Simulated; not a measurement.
# SrScSiH (built on the sites of a database entry of SrAlSiH): phonon inputs changed

Which inputs matter for the phonons of SrScSiH (built on the sites of a database entry of SrAlSiH), and which break the run?

Program: an electronic-structure code. Level of theory: DFT LDA, scalar-relativistic, plane waves, PAW. Results are calculated unless marked as measured.

The structure was built from a prototype and need not be the compound's stable phase.

## Step 1: The starting structure

Symmetry: P-6m2, No. 187, hexagonal system. Conventional cell: a = 4.526 Å, b = 4.526 Å, c = 4.361 Å, α = 90.00°, β = 90.00°, γ = 120.00°. Nearest to Sr lie 3 H at 2.61 Å and 6 Sc at 3.40 Å and 6 Si at 3.40 Å. Sc has 2 H at 2.18 Å and 3 Si at 2.61 Å nearest. Si has 3 Sc at 2.61 Å and 6 H at 3.40 Å and 6 Sr at 3.40 Å nearest. H has 2 Sc at 2.18 Å and 3 Sr at 2.61 Å nearest. Farther neighbours are not listed.

## Step 2: Zone-centre response

The cell comes from relaxations at this level that are not shown. The zone centre comes first: it holds the modes that light can see, as far as symmetry allows. No field response is asked, since the mesh shows no gap.

input.yaml reads:

```yaml
crystal:
  lattice:
    - [4.5258134899, -2.8822e-06, 0.0]
    - [-2.2629042488, 3.9194708961, 0.0]
    - [0.0, 0.0, 4.3612591604]
  atoms:
    - { symbol: Sr, position: [0.0, 0.0, 0.0307499621] }
    - { symbol: Sc, position: [0.6666666667, 0.3333333333, 0.5307506467] }
    - { symbol: Si, position: [0.3333333333, 0.6666666667, 0.5307505735] }
    - { symbol: H, position: [0.6666666667, 0.3333333333, 0.0307488178] }
kpoints:
  mp_grid: { grid: [12, 12, 12] }
hamiltonian:
  xc: lda
scf:
  occupations: { method: methfessel_paxton, width: 0.2 }
output:
  eigenvalues: true
phonons:
  method: dfpt
```

The run is started by

```bash
$ dft run input.yaml --threads 8 --pin off --max-ram 14336MiB --backend cpu --events-out ev --progress --plain --runs-dir out
```

Numbers of over 12 decimals in the logs are rounded to 6 here.

The program printed:

```text
Warning: the atoms were moved onto the symmetric positions of the space group found under crystal.symmetry.tolerance 1.0e-5 (fractional; no operation is sought that the atoms, as they stand in a round, miss by more than twice it, and no atom is moved by as much as it), and the run uses the moved positions. Before a round's move an operation carried an atom to 1.03e-5 Å from where it should land, the largest such dist [...]
Warning: crystal.symmetry: narrowed to the stabiliser of the run's FFT grids — unitary ops 12 → 6. A phonons.method: dfpt run fills in the rows of the dynamical matrix that it does not solve by its symmetry operations, which is exact only for operations that map its FFT grids onto themselves: filled in by any other, the frequencies could depend on the order in which like atoms are typed, or, by more than the grids' own error, on where the crystal sits among the grids' points. Excluded: 6 operations. The run can therefore solve more perturbations, solve them on more k-points, or both, and cost more. [rest of the remark cut]
Engine: dft, aarch64-unknown-linux-gnu
Pseudopotentials: kind: paw
Pseudopotential: Sr, paw, valence charge 10, recommended cutoff 420 eV (normal), Sr.paw
Pseudopotential: Sc, paw, valence charge 11, recommended cutoff 420 eV (normal), Sc.paw
Pseudopotential: Si, paw, valence charge 4, recommended cutoff 420 eV (normal), Si.paw
Pseudopotential: H, paw, valence charge 1, recommended cutoff 420 eV (normal), H.paw
Functional definition: SPW92
  exchange = slater_x
  correlation = pw_c
Crystal: 4 atoms, lattice volume = 77.363 Å³
Basis set: ecut = 420 eV, 1521 PW (Γ), exchange–correlation on 64×64×60 points (8 copies of the dense FFT grid, shifted against one another)
Bands: 17, of which v1, the nominal top of the filled ones, is band 13 counted from 1 (12 counted from 0)
Symmetry: 12 space group operations
k-points: 476 of 1728 (irreducible under 2 space group operations, time reversal used)
Non-local potential: Sr, projectors of the file, l = 0: 3, l = 1: 2, l = 2: 2
Non-local potential: Sc, projectors of the file, l = 0: 3, l = 1: 2, l = 2: 3, l = 3: 1
Non-local potential: Si, projectors of the file, l = 0: 2, l = 1: 2, l = 2: 2
Non-local potential: H, projectors of the file, l = 0: 2, l = 1: 1
PAW form: soft (Blöchl's): semilocal exchange-correlation on the pseudo side does not see the compensation charge
PAW frozen core: Sr, regenerated for the run's functional, and the local potential with it (the file was generated under x = pbe(κ = 0.804, μ = 0.219515), c = pbe(β = 0.066725))
PAW frozen core: Sc, regenerated for the run's functional, and the local potential with it (the file was generated under x = pbe(κ = 0.804, μ = 0.219515), c = pbe(β = 0.066725))
PAW frozen core: Si, regenerated for the run's functional, and the local potential with it (the file was generated under x = pbe(κ = 0.804, μ = 0.219515), c = pbe(β = 0.066725))
PAW one-centre angular grid: Sr, 110 points (default); XC on 64 Gauss nodes
PAW one-centre angular grid: Sc, 590 points (default); XC on 64 Gauss nodes
PAW one-centre angular grid: Si, 110 points (default); XC on 64 Gauss nodes
PAW one-centre angular grid: H, 110 points (default); XC on 64 Gauss nodes
Initial density: superposition of atomic densities (neutral atoms: chi_scale 0, normalization atom), corrected by the library's trained network
Initial wavefunctions: pseudopotential atomic-orbital guess
Functional: x = slater, c = lda
SCF iter   1: F=—  HF=-6159.697494 eV  |F-HF|=—  |Δ(HF+E_count)|=         —  Δρ=7.26e-3  dr2=3.41e-2  ethr=1.77e-3  ⟨swp⟩=6.5  Hψ=50611  notcnv=0
preconditioner: auto → Kerker (q_TF=auto, 2.275 Å⁻¹)  [metal: Δε(μ)=0.010 eV  Ē_g=4.600 eV  σ=0.200 eV  W_gap=0.04  n_scr=20 (ndim 8)  ℏωp=13.4 eV  f_vac=0.000  D(μ)=0.32/eV (n_scr^D=0)]
SCF iter   2: F=—  HF=-6159.689634 eV  |F-HF|=—  |Δ(HF+E_count)|=   7.86e-3  S|Δr|=    0.00e0  Δρ=3.69e-3  dr2=8.98e-3  ethr=1.31e-4  ⟨swp⟩=1.8  Hψ=12277  notcnv=0
SCF iter   3: F=—  HF=-6159.686954 eV  |F-HF|=—  |Δ(HF+E_count)|=   2.68e-3  S|Δr|=    0.00e0  Δρ=8.51e-4  dr2=6.95e-4  ethr=3.45e-5  ⟨swp⟩=2.0  Hψ=9184  notcnv=0
SCF iter   4: F=—  HF=-6159.686819 eV  |F-HF|=—  |Δ(HF+E_count)|=   1.34e-4  S|Δr|=    0.00e0  Δρ=3.17e-4  dr2=7.29e-5  ethr=2.67e-6  ⟨swp⟩=2.5  Hψ=12814  notcnv=0
SCF iter   5: F=—  HF=-6159.686811 eV  |F-HF|=—  |Δ(HF+E_count)|=   8.57e-6  S|Δr|=    0.00e0  Δρ=6.12e-5  dr2=5.99e-6  ethr=2.80e-7  ⟨swp⟩=2.3  Hψ=11552  notcnv=0
SCF iter   6: F=—  HF=-6159.686810 eV  |F-HF|=—  |Δ(HF+E_count)|=   1.28e-6  S|Δr|=    0.00e0  Δρ=1.32e-5  dr2=2.45e-7  ethr=2.30e-8  ⟨swp⟩=2.0  Hψ=9990  notcnv=0
SCF iter   7: F=—  HF=-6159.686809 eV  |F-HF|=—  |Δ(HF+E_count)|=   3.32e-7  S|Δr|=    0.00e0  Δρ=4.05e-6  dr2=2.00e-8  ethr=9.41e-10  ⟨swp⟩=2.0  Hψ=10561  notcnv=0
SCF iter   8: F=—  HF=-6159.686809 eV  |F-HF|=—  |Δ(HF+E_count)|=   3.10e-9  S|Δr|=    0.00e0  Δρ=9.29e-7  dr2=1.85e-9  ethr=7.70e-11  ⟨swp⟩=2.0  Hψ=9863  notcnv=0
SCF iter   9: F=—  HF=-6159.686809 eV  |F-HF|=—  |Δ(HF+E_count)|=  4.68e-10  S|Δr|=    0.00e0  Δρ=3.02e-7  dr2=1.31e-10  ethr=7.10e-12  ⟨swp⟩=2.0  Hψ=10839  notcnv=0
SCF iter  10: F=—  HF=-6159.686809 eV  |F-HF|=—  |Δ(HF+E_count)|=  3.00e-11  S|Δr|=    0.00e0  Δρ=9.07e-8  dr2=1.02e-11  ethr=1.00e-12  ⟨swp⟩=2.7  Hψ=13456  notcnv=0
SCF iter  11: F=-6159.686809 eV  HF=-6159.686809 eV  |F-HF|=0.00e0  |Δ(HF+E_count)|=  3.64e-12  S|Δr|=    0.00e0  Δρ=1.84e-8  dr2=3.86e-13  ethr=1.00e-12  ⟨swp⟩=6.0  Hψ=36300  notcnv=0
SCF 1 converged in 11 iterations: F = -6159.686809 eV  dr2 = 3.86e-13
  greatest PAW one-centre occupation: 0.998 electrons in one spin orbital (limit 2), on the Sc atom at site 1 (counted from 0), in its partial waves of l = 0
DFPT response loops at Γ: preconditioner auto → Kerker (q_TF=auto, 2.275 Å⁻¹) (partly filled bands, converged f_vac=0.000); β = 1.00, the filter's whole step (`scf.mixing.beta` (0.50) is not read by the response loops under this deck's `scf.mixing.preconditioner`; to damp them name `kerker` or `kerker_dos`, under which they read `scf.mixing.beta`, and type it under 1.00, their step now; both keys bind the ground state too); Broyden in place of MSR1
SCF converged after 11 iterations
Stability not checked: this state was not tested for a lower state beside it, because cold or Methfessel-Paxton smearing, or corrected tetrahedra, fill the levels in a way that the test cannot read (fill_not_monotonic; see scf.lower_state_search)
Free energy (F): -6159.686809 eV
Harris-Foulkes:  -6159.686809 eV  (|F-HF|=0.00e0)
Internal energy: -6159.690192 eV  (E = F + TS)
E sigma→0 (E₀):  -6159.687655 eV
Entropy (-TS):   0.003383 eV (0.846 meV/atom)
Fermi energy:    8.373726 eV
--- Per-component energies (eV) ---
  E_band       = -257.164534
  E_kinetic    = 561.638498
  E_local      = -1613.470198  (includes V_loc(G=0)·N_el)
  E_nonlocal   = 321.508743
  E_hartree    = 493.735197
  E_xc         = -339.365872
  E_vxc        = -350.327419  (∫ρ·V_xc dr)
  E_paw        = -3993.708780  (= ΣΔE_a)
  E_vpaw       = -163.983467  (= ΣTr[D̂ρ^β])
  E_aug_tail   = -0.001105  (compensation charges beyond the density's cutoff)
  E_ewald      = -1590.710064
  E_core_change = 0.683389  (= ΣΔE_core)
  E_smearing   = 0.003383  (= −TS)
  E_closure    = 0.000000  (closes the sum)
  Σ components = -6159.686809   (vs F -6159.686809, Δ=0.00e0)
--- Band table (eV; the first three rows and the last of 476) ---
  k-point 0: bands = [... 9 lower, 3.7244, 6.6653, 6.6653, 8.6825, 9.5224, 9.5224, 9.8098, 10.4018]
  k-point 1: bands = [... 9 lower, 3.7225, 6.6602, 6.6602, 8.5578, 9.4422, 9.4422, 9.9126, 10.4267]
  k-point 2: bands = [... 9 lower, 3.7005, 6.6477, 6.6477, 8.3049, 9.2249, 9.2249, 10.1916, 10.5340]
  k-point 475: bands = [... 9 lower, 4.3341, 5.9164, 6.2949, 7.1695, 8.4409, 9.0706, 9.7982, 10.0089]
--- Phonons (Γ-DFPT): 8 representative perturbations + reference, on 476 of 1728 k-points (Σ response iterations 24) ---
  ASR residual: 3.126e-5 → 0.000e0 eV/Å²; symmetrization residual: 7.501e-5 eV/Å²
  The last average, over the group as it would stand without the narrowing to the FFT grids, took up to 5.329e-15 eV/Å² of the zone centre's force constants
  ASR residual per site (eV/Å²): 3.13e-5 2.24e-5 8.02e-6 6.86e-6
  Γ frequencies (cm⁻¹): 0.00 0.00 0.00 142.19 157.56 157.56 179.85 326.56 326.56 634.78 634.78 890.37
  non-analytic LO–TO correction: not included (Born effective charges unavailable; polar crystals: no LO–TO splitting at Γ)
```

Run time: 85 s. Hardware: 8 threads of Arm Neoverse V1, shared host; peak memory 2.2 GiB; 10 min of CPU time.

Numbers from this step:

```yaml
volume_per_atom: 19.34 Å³
gap_on_the_k_mesh: 0 eV
sum_rule_residual_before_enforcement: 3.13e-5 eV/Å²
point_group: -6m2
highest_optical_mode_at_the_zone_centre_no_lo_to_term: 890.4 cm⁻¹
lowest_optical_zone_centre_mode: 142.2 cm⁻¹
```

Patterns of degenerate modes are one choice out of their space. The modes at Γ (shares of kinetic energy by element, %):

| mode | frequency (cm⁻¹) | symmetry | Sr % | Sc % | Si % | H % |
| --- | --- | --- | --- | --- | --- | --- |
| 1 | 0.0 | acoustic | 54 | 28 | 17 | 1 |
| 2 | 0.0 | acoustic | 54 | 28 | 17 | 1 |
| 3 | 0.0 | acoustic | 54 | 28 | 17 | 1 |
| 4 | 142.2 | A2'' | 6 | 13 | 81 | 0 |
| 5 | 157.6 | E' | 46 | 34 | 21 | 0 |
| 6 | 157.6 | E' | 46 | 34 | 21 | 0 |
| 7 | 179.8 | A2'' | 40 | 58 | 2 | 0 |
| 8 | 326.6 | E' | 0 | 39 | 61 | 0 |
| 9 | 326.6 | E' | 0 | 39 | 61 | 0 |
| 10 | 634.8 | E' | 0 | 0 | 1 | 99 |
| 11 | 634.8 | E' | 0 | 0 | 1 | 99 |
| 12 | 890.4 | A2'' | 0 | 1 | 0 | 99 |

Displacements in mode 4 (142.2 cm⁻¹), the largest set to 1:
```
Sr1  0.00  0.00 -0.16
Sc2  0.00  0.00 -0.32
Si3  0.00  0.00  1.00
H4   0.00  0.00 -0.15
```

Displacements in mode 10 (634.8 cm⁻¹), the largest set to 1:
```
Sr1  0.00  0.00  0.00
Sc2  0.00  0.00  0.00
Si3 -0.01  0.00  0.00
H4   1.00 -0.08  0.00
```

Before it was imposed, the acoustic sum rule was missed by 3.1e-5 eV/Å². Small misses are needed for a sound result but don't prove that mesh and cutoff are converged. The lowest optical mode is real, 142 cm⁻¹.

## Step 3: The dispersion

Stability and thermal properties need the whole zone. Linear response on a 2×2×2 q mesh gives force constants as far as a supercell of that size would.

Edit input.yaml of step 2 so:

```diff
@@ -20 +20,9 @@
   method: dfpt
+  qmesh: [2, 2, 2]
+  temperatures: { t_max: 1000, t_step: 50 }
+  qpath:
+    path:
+      - [[0.0, 0.0, 0.0], [0.5, 0.0, 0.0], [0.33333333, 0.33333333, 0.0], [0.0, 0.0, 0.0], [0.0, 0.0, 0.5], [0.5, 0.0, 0.5], [0.33333333, 0.33333333, 0.5], [0.0, 0.0, 0.5]]
+      - [[0.5, 0.0, 0.5], [0.5, 0.0, 0.0]]
+      - [[0.33333333, 0.33333333, 0.5], [0.33333333, 0.33333333, 0.0]]
+    npoints: 10
```

The program printed:

```text
[...]
Warning: phonons: the dynamical matrix that this run interpolates holds no multipole term above the dipole-dipole one, and a site of this crystal is no centre of inversion, so its interpolated transverse optical and acoustic branches and sound speeds can stay off near Gamma, and the density of states and the thermodynamics with them. What a run solves at a wave vector of phonons.qpoints, Gamma apart, where the deck admits one, is free of this, and under fd what a larger phonons.supercell samples
[...]
Crystal: 4 atoms, lattice volume = 77.363 Å³
Basis set: ecut = 420 eV, 1521 PW (Γ), exchange–correlation on 64×64×60 points (8 copies of the dense FFT grid, shifted against one another)
Bands: 17, of which v1, the nominal top of the filled ones, is band 13 counted from 1 (12 counted from 0)
Symmetry: 12 space group operations
k-points: 193 of 1728 (irreducible under 6 space group operations, time reversal used)
[...]
SCF iter   1: F=—  HF=-6159.697455 eV  |F-HF|=—  |Δ(HF+E_count)|=         —  Δρ=7.26e-3  dr2=3.41e-2  ethr=1.77e-3  ⟨swp⟩=6.5  Hψ=20547  notcnv=0
[...]
SCF iter  11: F=-6159.686809 eV  HF=-6159.686809 eV  |F-HF|=0.00e0  |Δ(HF+E_count)|=  2.73e-12  S|Δr|=    0.00e0  Δρ=1.92e-8  dr2=4.34e-13  ethr=1.00e-12  ⟨swp⟩=6.0  Hψ=14736  notcnv=0
SCF 1 converged in 11 iterations: F = -6159.686809 eV  dr2 = 4.34e-13
[...]
Symmetry: 6 space group operations
k-points: 193 of 1728 (time reversal used)
[...]
iter 1 solved again at ethr=1.83e-7 eV; its pass at ethr=3.10e-3 eV (dr2=4.77e-5 eV) is discarded
SCF iter   1: F=—  HF=-6159.686811 eV  |F-HF|=—  |Δ(HF+E_count)|=         —  Δρ=6.08e-7  dr2=2.52e-10  ethr=1.83e-7  ⟨swp⟩=3.9  Hψ=31319  notcnv=0
eigensolver tolerance schedule: the retry pair's looser diagonalisation over-reported the residual by 189143.11 of it (diagonalisation noise at an unbounded share of the residual, at the tolerance the schedule requests for it); recorded, not acted on — ethr = c·dr2/N_el stays at c = 1.0e-1
[...]
SCF iter   2: F=—  HF=-6159.686809 eV  |F-HF|=—  |Δ(HF+E_count)|=   1.79e-6  S|Δr|=    0.00e0  Δρ=3.24e-7  dr2=9.71e-11  ethr=1.00e-12  ⟨swp⟩=5.0  Hψ=11069  notcnv=0
[...]
SCF iter   5: F=-6159.686809 eV  HF=-6159.686809 eV  |F-HF|=9.09e-13  |Δ(HF+E_count)|=  1.82e-12  S|Δr|=    0.00e0  Δρ=6.29e-8  dr2=2.28e-12  ethr=1.00e-12  ⟨swp⟩=2.0  Hψ=5885  notcnv=0
SCF 2 converged in 5 iterations: F = -6159.686809 eV  dr2 = 2.28e-12
phonons: the bands overlap, so this run is a metal and interpolates without the dipole-dipole term. If the crystal is really an insulator or semiconductor, its LO-TO splitting is missing
NSCF: frozen V_eff on 133 k-points
WARN: eigensolver did not converge in 16 slots of this pass, the one above among them; of largest residual over every band (k=11): 1 band(s) unlocked (lowest unlocked band 16, counted from 0; max residual 6.25e-5 eV among the unlocked bands, 6.25e-5 eV over every band); of lowest unlocked band (k=7): band 16
[...]
DFPT response loops at q = (0, 0, 0) (fractional): preconditioner auto → Kerker (q_TF=auto, 2.275 Å⁻¹) (partly filled bands, converged f_vac=0.000); β = 1.00, the filter's whole step (`scf.mixing.beta` (0.50) is not read by the response loops under this deck's `scf.mixing.preconditioner`; to damp them name `kerker` or `kerker_dos`, under which they read `scf.mixing.beta`, and type it under 1.00, their step now; both keys bind the ground state too); Broyden in place of MSR1
[...]
SCF converged after 11 iterations
[...]
Free energy (F): -6159.686809 eV
[...]
Internal energy: -6159.690192 eV  (E = F + TS)
E sigma→0 (E₀):  -6159.687655 eV
Entropy (-TS):   0.003383 eV (0.846 meV/atom)
Fermi energy:    8.373726 eV
[...]
--- Band table (eV; the first three rows and the last of 193) ---
  k-point 0: bands = [... 9 lower, 3.7244, 6.6653, 6.6653, 8.6825, 9.5224, 9.5224, 9.8098, 10.4018]
  k-point 1: bands = [... 9 lower, 3.7225, 6.6602, 6.6602, 8.5578, 9.4422, 9.4422, 9.9126, 10.4267]
  k-point 2: bands = [... 9 lower, 3.7005, 6.6477, 6.6477, 8.3049, 9.2249, 9.2249, 10.1916, 10.5340]
  k-point 192: bands = [... 9 lower, 4.4832, 5.7483, 6.3878, 7.1686, 8.0966, 9.0645, 9.7645, 9.9591]
--- Phonons (Γ-DFPT): 8 representative perturbations + reference (Σ response iterations 24) ---
  ASR residual: 3.173e-5 → 0.000e0 eV/Å²; symmetrization residual: 6.988e-7 eV/Å²
[...]
ASR residual per site (eV/Å²): 3.17e-5 2.92e-5 3.64e-6 5.01e-6
[...]
--- Phonons (arbitrary-q DFPT): 4 irreducible q on the 2×2×2 mesh ---
  q = [0.0000, 0.0000, 0.0000] (star 1, of the zone-centre solve; hermiticity 1.70e-7, symmetrization 1.07e-8, taken by the last average 8.64e-16): -0.00 0.00 0.00 142.19 157.56 157.56 179.85 326.56 326.56 634.78 634.78 890.37
  q = [0.0000, 0.0000, -0.5000] (star 1, 8 solved perturbations in 4244 linear systems a pass and spin channel, the states on 868 of 1728 k-point pairs; hermiticity 1.14e-7, symmetrization 2.58e-8, taken by the last average 6.12e-8): 105.98 105.98 125.38 125.38 142.63 152.58 188.75 322.13 322.13 674.69 674.69 1055.56
[...]
sum rule: each row above includes the acoustic sum rule's correction from the zone centre's row sums; it moved no ω² by more than (1.16 cm⁻¹)²
  mesh force constants: q→R imaginary residual 1.18e-17; ASR residual 3.173e-5 → 0.000e0 eV/Å²; symmetrization residual 8.882e-15 eV/Å²
  interpolated dispersion: 93 rows × 12 modes
  density of states and harmonic sums: on the 16×16×14 q-mesh, interpolated from the force constants of a 2×2×2 supercell (no non-analytic term)
  largest difference from the sums on the solved wave vectors: F 8.09e-2 eV, S 1.13e-4 and C_V 3.22e-5 eV/K
  zero-point energy: 0.245576 eV/cell   skipped modes (ω ≤ 0): 3   left out of the sums: 6.98e-5 of the cell's modes: C_V's classical limit lies that fraction below 3 k_B per atom; for a crystal, a wire or a layer, F and S can be off by more, and a phonons.interpolated_qmesh denser along its periods is the remedy for the sampling
```

The job ended after 8.2 min (8 threads; peak memory 2.9 GiB; 63 min of CPU time).

This step gave:

```yaml
sum_rule_residual_before_enforcement: 3.17e-5 eV/Å²
lowest_frequency_on_the_path: 0 cm⁻¹
highest_frequency_on_the_path_or_at_a_solved_wavevector: 1056 cm⁻¹
mean_frequency: 330.1 cm⁻¹
debye_temperature_second_moment: 800 K
logarithmic_mean_frequency: 238.3 cm⁻¹
lowest_mode_on_the_q_mesh_acoustic_modes_at_gamma_apart: 83.98 cm⁻¹
zero_point_energy_per_atom: 61.39 meV
heat_capacity_at_300_k: 19.64 J/(mol atoms K)
vibrational_entropy_at_300_k: 25.00 J/(mol atoms K)
edges_of_the_widest_gap_between_branches_on_path_and_mesh: 351.7, 634.8 cm⁻¹
```

Frequencies (cm⁻¹) solved at each irreducible wavevector; negative means imaginary. Frequencies by wavevector, by row:

| q in reciprocal lattice units | star | mode 1 | mode 2 | mode 3 | mode 4 | mode 10 | mode 11 | mode 12 |
| --- | --- | --- | --- | --- | --- | --- | --- | --- |
| 0 0 0 | 1 | 0 | 0 | 0 | 142.2 | 634.8 | 634.8 | 890.4 |
| 0 0 -0.5 | 1 | 106 | 106 | 125.4 | 125.4 | 674.7 | 674.7 | 1056 |
| 0 -0.5 0 | 3 | 84 | 112.5 | 118.1 | 136.1 | 670.8 | 705.9 | 886.3 |
| 0 -0.5 -0.5 | 3 | 84.7 | 109.1 | 114.8 | 144.2 | 686.2 | 701.9 | 1025 |

Symmetry leaves 4 wavevectors to solve. The lowest mode among them, the acoustic zeros apart, lies at q = (0, -0.5, 0) and is real, 84.0 cm⁻¹.

[end of part 1 of 2]

[Logs are printed without paths, hosts, clocks, repeated set-up lines and the standing remarks that a program may print on its own settings, such as how far it seeks lower states.]

[Hosts, paths, dates, database ids (printed as entryN), source tags and the programs' standing remarks are cut or masked in the printed files.]
